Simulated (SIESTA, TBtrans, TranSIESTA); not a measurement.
# Green-function transport: carbon nanotube (4, 4); one vacancy, unrelaxed

Wanted: T(E) and the current-voltage curve of carbon nanotube (4, 4); one vacancy, unrelaxed. The current runs along the third cell vector; the first and last atoms are layers of the leads.

Program: SIESTA 5.4.2, TranSIESTA 5.4.2 and TBtrans 5.4.2. Level of theory: PBEsol, numerical atomic orbitals (SZ), PseudoDojo norm-conserving files converted to PSML; Green functions with half-infinite leads, in the first sound run; inputs show where later runs differ. Results are calculated unless marked as measured.

## Step 1: The starting structure

The cell holds 159 atoms: 159 C. Its edges and angles: a = 13.424 Å, b = 13.424 Å, c = 24.595 Å, α = 90.0°, β = 90.0°, γ = 90.0°. Regions: left electrode layer, 48 atoms (48 C); scattering region, 63 atoms (63 C); right electrode layer, 48 atoms (48 C). Vacuum lies along a and b. The structure's axis is c.

## Step 2: One principal layer of the lead

The half-infinite leads enter through self-energies, which come from the Hamiltonian of one bulk principal layer. This run also gives the lead's Fermi level, to which the junction is matched.

ELEC.fdf

```
SystemLabel ELEC
NumberOfAtoms 48
NumberOfSpecies 1
%block ChemicalSpeciesLabel
  1 6 C
%endblock ChemicalSpeciesLabel
LatticeConstant 1.0 Ang
%block LatticeVectors
  13.424000 0.000000 0.000000
  0.000000 13.424000 0.000000
  0.000000 0.000000 7.378536
%endblock LatticeVectors
AtomicCoordinatesFormat Ang
%block AtomicCoordinatesAndAtomicSpecies
  4.000000 6.712000 0.614878 1
  4.363339 5.356000 0.614878 1
  5.356000 9.060661 0.614878 1
  6.712000 9.424000 0.614878 1
  6.712000 4.000000 0.614878 1
  8.068000 4.363339 0.614878 1
  9.060661 8.068000 0.614878 1
  9.424000 6.712000 0.614878 1
  4.092409 7.413918 1.844634 1
  4.794326 8.629674 1.844634 1
  4.794326 4.794326 1.844634 1
  6.010083 4.092409 1.844634 1
  7.413918 9.331591 1.844634 1
  8.629674 8.629674 1.844634 1
  8.629674 4.794326 1.844634 1
  9.331591 6.010083 1.844634 1
  4.000000 6.712000 3.074390 1
  4.363339 5.356000 3.074390 1
  5.356000 9.060661 3.074390 1
  6.712000 9.424000 3.074390 1
  6.712000 4.000000 3.074390 1
  8.068000 4.363339 3.074390 1
  9.060661 8.068000 3.074390 1
  9.424000 6.712000 3.074390 1
  4.092409 7.413918 4.304146 1
  4.794326 8.629674 4.304146 1
  4.794326 4.794326 4.304146 1
  6.010083 4.092409 4.304146 1
  7.413918 9.331591 4.304146 1
  8.629674 8.629674 4.304146 1
  8.629674 4.794326 4.304146 1
  9.331591 6.010083 4.304146 1
  4.000000 6.712000 5.533902 1
  4.363339 5.356000 5.533902 1
  5.356000 9.060661 5.533902 1
  6.712000 9.424000 5.533902 1
  6.712000 4.000000 5.533902 1
  8.068000 4.363339 5.533902 1
  9.060661 8.068000 5.533902 1
  9.424000 6.712000 5.533902 1
  4.092409 7.413918 6.763658 1
  4.794326 8.629674 6.763658 1
  4.794326 4.794326 6.763658 1
  6.010083 4.092409 6.763658 1
  7.413918 9.331591 6.763658 1
  8.629674 8.629674 6.763658 1
  8.629674 4.794326 6.763658 1
  9.331591 6.010083 6.763658 1
%endblock AtomicCoordinatesAndAtomicSpecies
%block DM.InitSpin
%endblock DM.InitSpin
XC.Functional GGA
XC.Authors PBEsol
PAO.BasisSize SZ
PAO.EnergyShift 0.01 Ry
PAO.SplitNorm 0.15
Mesh.Cutoff 250 Ry
ElectronicTemperature 300 K
Spin polarized
MaxSCFIterations 200
SCF.MustConverge true
SCF.DM.Tolerance 0.0001
SCF.H.Tolerance 0.001 eV
SCF.Mixer.Method Pulay
SCF.Mixer.Weight 0.05
SCF.Mixer.History 10
WriteMullikenPop 1
%block kgrid.MonkhorstPack
  1 0 0 0.0
  0 1 0 0.0
  0 0 42 0.0
%endblock kgrid.MonkhorstPack
Diag.ParallelOverK true
TS.HS.Save true
TS.DE.Save true
```

Run with:

```console
OMP_NUM_THREADS=1 mpirun -n 4 siesta ELEC.fdf > main.lead.out
```

The program printed:

```text
[set-up: chosen lines alone; mixer, timer, moment and ruler lines and repeats of a warning are left out throughout]
                           *  WELCOME TO SIESTA  *
reinit: Reading from file ELEC.fdf
*** WARNING:  FDF module: fdf_read: block DM.InitSpin is empty...
reinit: System Label: ELEC
%block PAO.Basis                 # Define Basis set
# WARNING: This information might be incomplete!
C                     2                    # Species label, number of l-shells
 n=2   0   1                         # n, l, Nzeta
   4.484
   1.000
 n=2   1   1                         # n, l, Nzeta
   5.414
   1.000
%endblock PAO.Basis
siesta: System type = chain
initatomlists: Number of atoms, orbitals, and projectors:     48   192   384
redata: Spin configuration                          = collinear
redata: Mesh Cutoff                                 =   250.0000 Ry
redata: Max. number of SCF Iter                     =      200
Total number of electrons:   192.000000
siesta: k-grid: Number of k-points = 22
Attempting to read DM from file... Failed...
InitMesh: MESH = 128 x 128 x 72 = 1179648
InitMesh: Mesh cutoff (required, used) =   250.000   251.280 Ry
[...]
iscf     Eharris(eV)        E_KS(eV)     FreeEng(eV)     dDmax    Ef(eV) dHmax(eV)
   scf:    1    -7623.569539    -7744.365501    -7744.369788  0.678152 -5.201542  1.860660
   scf:    2    -7744.422336    -7744.394143    -7744.398441  0.000416 -5.280552  1.751615
   scf:    3    -7744.572982    -7744.534598    -7744.539024  0.006273 -6.510283  0.132605
   scf:    4    -7744.565630    -7744.552401    -7744.556847  0.001645 -6.627217  0.040835
   scf:    5    -7744.553532    -7744.553064    -7744.557510  0.000302 -6.605776  0.005486
   scf:    6    -7744.553086    -7744.553078    -7744.557522  0.000050 -6.603238  0.000339
SCF Convergence by DM+H criterion
max |DM_out - DM_in|         :     0.0000499069
max |H_out - H_in|      (eV) :     0.0003389498
SCF cycle converged after 6 iterations
[...]
siesta: E_KS(eV) =            -7744.5531
[...]
Max    1.563198    constrained
[...]
siesta: Final energy (eV):
siesta:  Band Struct. =   -3156.526119
siesta:       Kinetic =    5028.855352
siesta:       Hartree =   22635.246273
siesta:         Edftu =       0.000000
siesta:       Eso     =       0.000000
siesta:    Ext. field =       0.000000
siesta:         Exch. =   -2432.051891
siesta:         Corr. =    -267.382138
siesta:     Bulk bias =       0.000000
siesta:   Exch.-corr. =   -2699.434028
siesta:  Ion-electron =  -50495.792693
siesta:       Ion-ion =   17786.572019
siesta:       Ekinion =       0.000000
siesta: D3 dispersion =       0.000000
siesta:         Total =   -7744.553078
siesta:         Fermi =      -6.603238
[...]
WARNING: BASIS_ENTHALPY and BASIS_HARRIS_ENTHALPY files are deprecated. They will be removed in future releases.
[...]
Job completed
Job completed
```

Elapsed: 7 s, on 4 MPI ranks of Intel Xeon Platinum 8375C at 2.90GHz (Ice Lake), shared host; peak memory 0.86 GiB.

This step gave:

- free energy: -7744.5575 eV
- Fermi energy: -6.603 eV
- orbitals: 192
- largest coupling past the next principal layer: 0 eV

SIESTA lists orbital radii in bohr. The longest on the lead's atoms, 5.41 bohr, is 2.86 Å, so two such orbitals overlap up to 5.73 Å; the nearest atoms of layers two apart are 8.64 Å apart. The projectors of the pseudopotentials let the Hamiltonian reach a little farther than the overlap.

The open system couples each principal layer to its neighbours alone. The stored Hamiltonian has no element past the next layer.

## Step 3: The junction at zero bias, case first run

This step: PBEsol, numerical atomic orbitals (SZ), PseudoDojo norm-conserving files converted to PSML; open system by non-equilibrium Green functions (TranSIESTA 5.4.2).

Now the junction itself. A periodic cycle gives a start, then the density is found from Green functions with open boundaries, summed on a complex contour that starts below the deepest valence shell.

DEV.fdf

```
SystemLabel DEV
NumberOfAtoms 159
NumberOfSpecies 1
%block ChemicalSpeciesLabel
  1 6 C
%endblock ChemicalSpeciesLabel
LatticeConstant 1.0 Ang
%block LatticeVectors
  13.424000 0.000000 0.000000
  0.000000 13.424000 0.000000
  0.000000 0.000000 24.595121
%endblock LatticeVectors
AtomicCoordinatesFormat Ang
%block AtomicCoordinatesAndAtomicSpecies
  4.000000 6.712000 0.614878 1
  4.363339 5.356000 0.614878 1
  5.356000 9.060661 0.614878 1
  6.712000 9.424000 0.614878 1
  6.712000 4.000000 0.614878 1
  8.068000 4.363339 0.614878 1
  9.060661 8.068000 0.614878 1
  9.424000 6.712000 0.614878 1
  4.092409 7.413918 1.844634 1
  4.794326 8.629674 1.844634 1
  4.794326 4.794326 1.844634 1
  6.010083 4.092409 1.844634 1
  7.413918 9.331591 1.844634 1
  8.629674 8.629674 1.844634 1
  8.629674 4.794326 1.844634 1
  9.331591 6.010083 1.844634 1
  4.000000 6.712000 3.074390 1
  4.363339 5.356000 3.074390 1
  5.356000 9.060661 3.074390 1
  6.712000 9.424000 3.074390 1
  6.712000 4.000000 3.074390 1
  8.068000 4.363339 3.074390 1
  9.060661 8.068000 3.074390 1
  9.424000 6.712000 3.074390 1
  4.092409 7.413918 4.304146 1
  4.794326 8.629674 4.304146 1
  4.794326 4.794326 4.304146 1
  6.010083 4.092409 4.304146 1
  7.413918 9.331591 4.304146 1
  8.629674 8.629674 4.304146 1
[... 123 atom lines left out ...]
  4.794326 4.794326 23.980243 1
  6.010083 4.092409 23.980243 1
  7.413918 9.331591 23.980243 1
  8.629674 8.629674 23.980243 1
  8.629674 4.794326 23.980243 1
  9.331591 6.010083 23.980243 1
%endblock AtomicCoordinatesAndAtomicSpecies
%block DM.InitSpin
  67 0.50
  78 0.50
  85 0.50
  91 0.50
  95 0.50
%endblock DM.InitSpin
XC.Functional GGA
XC.Authors PBEsol
PAO.BasisSize SZ
PAO.EnergyShift 0.01 Ry
PAO.SplitNorm 0.15
Mesh.Cutoff 250 Ry
ElectronicTemperature 300 K
Spin polarized
MaxSCFIterations 200
SCF.MustConverge true
SCF.DM.Tolerance 0.002
SCF.H.Tolerance 0.03 eV
TS.SCF.DM.Tolerance 0.0001
TS.SCF.H.Tolerance 2.205e-04 Ry
SCF.Mixer.Method Pulay
SCF.Mixer.Weight 0.05
SCF.Mixer.History 10
WriteMullikenPop 1
%block kgrid.MonkhorstPack
  1 0 0 0.0
  0 1 0 0.0
  0 0 4 0.0
%endblock kgrid.MonkhorstPack
%block TS.Elecs
  Left
  Right
%endblock TS.Elecs
%block TS.Elec.Left
  HS ELEC.TSHS
  DM-init bulk
  chemical-potential Left
  semi-inf-direction -A3
  electrode-position 1
  bulk true
  Eta 0.0001 eV
  Out-of-core true
  tbt.Out-of-core false
%endblock TS.Elec.Left
%block TS.Elec.Right
  HS ELEC.TSHS
  DM-init bulk
  chemical-potential Right
  semi-inf-direction +A3
  electrode-position end -1
  bulk true
  Eta 0.0001 eV
  Out-of-core true
  tbt.Out-of-core false
%endblock TS.Elec.Right
%block TS.ChemPots
  Left
  Right
%endblock TS.ChemPots
%block TS.ChemPot.Left
  mu V/2
  contour.eq
    begin
      C-Left
      T-Left
    end
%endblock TS.ChemPot.Left
%block TS.Contour.C-Left
  part circle
  from -30.0 eV + V/2 to -10 kT + V/2
  points 25
  method g-legendre
%endblock TS.Contour.C-Left
%block TS.Contour.T-Left
  part tail
  from prev to inf
  points 10
  method g-fermi
%endblock TS.Contour.T-Left
%block TS.ChemPot.Right
  mu -V/2
  contour.eq
    begin
      C-Right
      T-Right
    end
%endblock TS.ChemPot.Right
%block TS.Contour.C-Right
  part circle
  from -30.0 eV - V/2 to -10 kT - V/2
  points 25
  method g-legendre
%endblock TS.Contour.C-Right
%block TS.Contour.T-Right
  part tail
  from prev to inf
  points 10
  method g-fermi
%endblock TS.Contour.T-Right
TS.Elecs.Neglect.Principal true
TS.Contours.Eq.Pole 2.5 eV
%block TS.Contours.nEq
  neq
%endblock TS.Contours.nEq
%block TS.Contour.nEq.neq
  part line
  from -|V|/2 - 5 kT to |V|/2 + 5 kT
  delta 0.02 eV
  method mid-rule
%endblock TS.Contour.nEq.neq
SaveElectrostaticPotential true
DM.UseSaveDM true
SolutionMethod transiesta
TS.Voltage 0 eV
TS.SCF.dQ.Converge false
TS.Contours.nEq.Eta 0.005 eV
```

Run with:

```console
OMP_NUM_THREADS=1 mpirun -n 4 siesta DEV.fdf > main.scf0.out
```

The program printed:

```text
[set-up: chosen lines alone; mixer, timer, moment and ruler lines and repeats of a warning are left out throughout]
                           *  WELCOME TO SIESTA  *
reinit: Reading from file DEV.fdf
reinit: System Label: DEV
# WARNING: This information might be incomplete!
siesta: System type = chain
initatomlists: Number of atoms, orbitals, and projectors:    159   636  1272
redata: Spin configuration                          = collinear
redata: Mesh Cutoff                                 =   250.0000 Ry
redata: Max. number of SCF Iter                     =      200
Total number of electrons:   636.000000
siesta: k-grid: Number of k-points = 3
ts: Voltage                                         =    0.0000 Volts
ts: Electronic temperature                          =  300.000000 K
ts: Solution method                                 =    BTD
ts:           >> Electrodes <<
ts: >> Left
ts:   Semi-infinite direction for electrode         = negative wrt. E3
ts:   Chemical shift                                =    0.000000 eV
ts:   Electronic temperature                        =  300.000000 K
ts:   Bulk H, S in electrode region                 =    T
ts: >> Right
ts:   Semi-infinite direction for electrode         = positive wrt. E3
ts:   Chemical shift                                =    0.000000 eV
ts:   Electronic temperature                        =  300.000000 K
ts:   Bulk H, S in electrode region                 =    T
ts:            >> Residual contour <<
ts:    Number of poles                              =   16
ts:          >> Equilibrium contour <<
 Left principal cell is perfect!
 Right principal cell is perfect!
Attempting to read DM, EDM from TSDE file... Failed...
Attempting to read DM from file... Failed...
transiesta: Initialization run using siesta
InitMesh: MESH = 128 x 128 x 240 = 3932160
InitMesh: Mesh cutoff (required, used) =   250.000   251.280 Ry
[...]
iscf     Eharris(eV)        E_KS(eV)     FreeEng(eV)     dDmax    Ef(eV) dHmax(eV)
   scf:    1   -25243.917220   -25644.374517   -25644.395217  0.688718 -5.183988  5.715431
   scf:    2   -25645.589458   -25645.263711   -25645.283961  0.037445 -5.313020  2.485133
   scf:    3   -25645.597320   -25645.506056   -25645.531293  0.026810 -5.484334  1.642547
   scf:    4   -25643.902107   -25645.234985   -25645.282993  0.071778 -6.157210  3.943271
   scf:    5   -25630.212542   -25641.192430   -25641.225713  0.218170 -6.644278 11.059849
   scf:    6   -25646.648885   -25644.365765   -25644.403275  0.055759 -6.602255  6.497526
   scf:    7   -25629.277493   -25639.020121   -25639.058625  0.201850 -6.748593 11.626541
   scf:    8   -25642.372366   -25645.569333   -25645.600720  0.226623 -6.558329  3.098482
   scf:    9   -25643.046634   -25644.480146   -25644.505953  0.032053 -6.551796  5.726248
   scf:   10   -25646.511330   -25645.823684   -25645.853061  0.049697 -6.628714  1.836312
   scf:   11   -25646.046115   -25645.974990   -25646.005478  0.026741 -6.642656  0.697321
   scf:   12   -25645.891959   -25645.974267   -25646.007568  0.043167 -6.651744  1.255266
[... 172 further cycles ...]
ts-scf:   73   -35160.067587   -35160.067255   -35160.067255  0.000065 -6.655023  0.003916
ts-q:         D        E1        C1        E2        C2         dQ    Qup-Qdn
ts-q:   247.947   187.924     4.056   187.924     4.068 -0.476E-02 -0.266E-02
ts-scf:   74   -35160.066972   -35160.067114   -35160.067114  0.000081 -6.655023  0.003740
ts-q:   247.947   187.924     4.056   187.924     4.068 -0.477E-02 -0.318E-02
ts-scf:   75   -35160.067268   -35160.067191   -35160.067191  0.000244 -6.655023  0.003625
ts-q:   247.947   187.924     4.056   187.924     4.068 -0.480E-02 -0.275E-02
ts-scf:   76   -35160.066685   -35160.066939   -35160.066939  0.000061 -6.655023  0.003410
ts-q:   247.947   187.924     4.056   187.924     4.068 -0.474E-02 -0.909E-03
ts-scf:   77   -35160.068369   -35160.067652   -35160.067652  0.000291 -6.655023  0.003540
ts-q:   247.947   187.924     4.056   187.924     4.068 -0.474E-02 -0.900E-03
ts-scf:   78   -35
[... cut ...]
[...]
WARNING: BASIS_ENTHALPY and BASIS_HARRIS_ENTHALPY files are deprecated. They will be removed in future releases.
[...]
dhscf: Vacuum level (max, mean) =    0.515321    0.406608 eV
[...]
Job completed
Job completed
```

The job ended after 8.9 min (4 MPI ranks; peak memory 1.5 GiB).

Numbers from this step:

| Item | Value |
| --- | --- |
| orbitals | 636 |
| excess charge of the open region | -0.00474 e |

Mulliken moment by element, in μB:

| element | atoms | mean | spread (r.m.s.) | least | largest |
| --- | --- | --- | --- | --- | --- |
| C | 159 | 0.0000 | 0.0004 | -0.0020 | 0.0020 |

The atoms farthest from the mean of their element:

| atom | x, y, z (Å) | Mulliken moment (μB) |
| --- | --- | --- |
| C77 | 7.41, 9.33, 11.68 | 0.0020 |
| C83 | 5.36, 9.06, 12.91 | -0.0020 |
| C51 | 5.36, 9.06, 7.99 | 0.0010 |
| C61 | 7.41, 9.33, 9.22 | 0.0010 |
| C76 | 6.01, 4.09, 11.68 | 0.0010 |
| C85 | 8.07, 4.36, 12.91 | 0.0010 |
| C86 | 9.06, 8.07, 12.91 | 0.0010 |
| C91 | 6.01, 4.09, 14.14 | 0.0010 |

The open region is not held to a fixed charge; it ends 0.0047 electron under neutrality, which is small. The largest force on an atom between the electrode layers and over 3 Å from them is 3.8 eV/Å, so this geometry lies far from its minimum at this level.

(Part 1 of 3 ends here.)

[Logs are printed without paths, hosts, clocks, repeated set-up lines and the standing remarks that a program may print on its own settings, such as how far it seeks lower states.]

[Hosts, paths, dates, database ids (printed as entryN), source tags and the programs' standing remarks are cut or masked in the printed files.]

[The hand estimate by Mott's formula is printed only where it lies within 25 % of the full integral.]
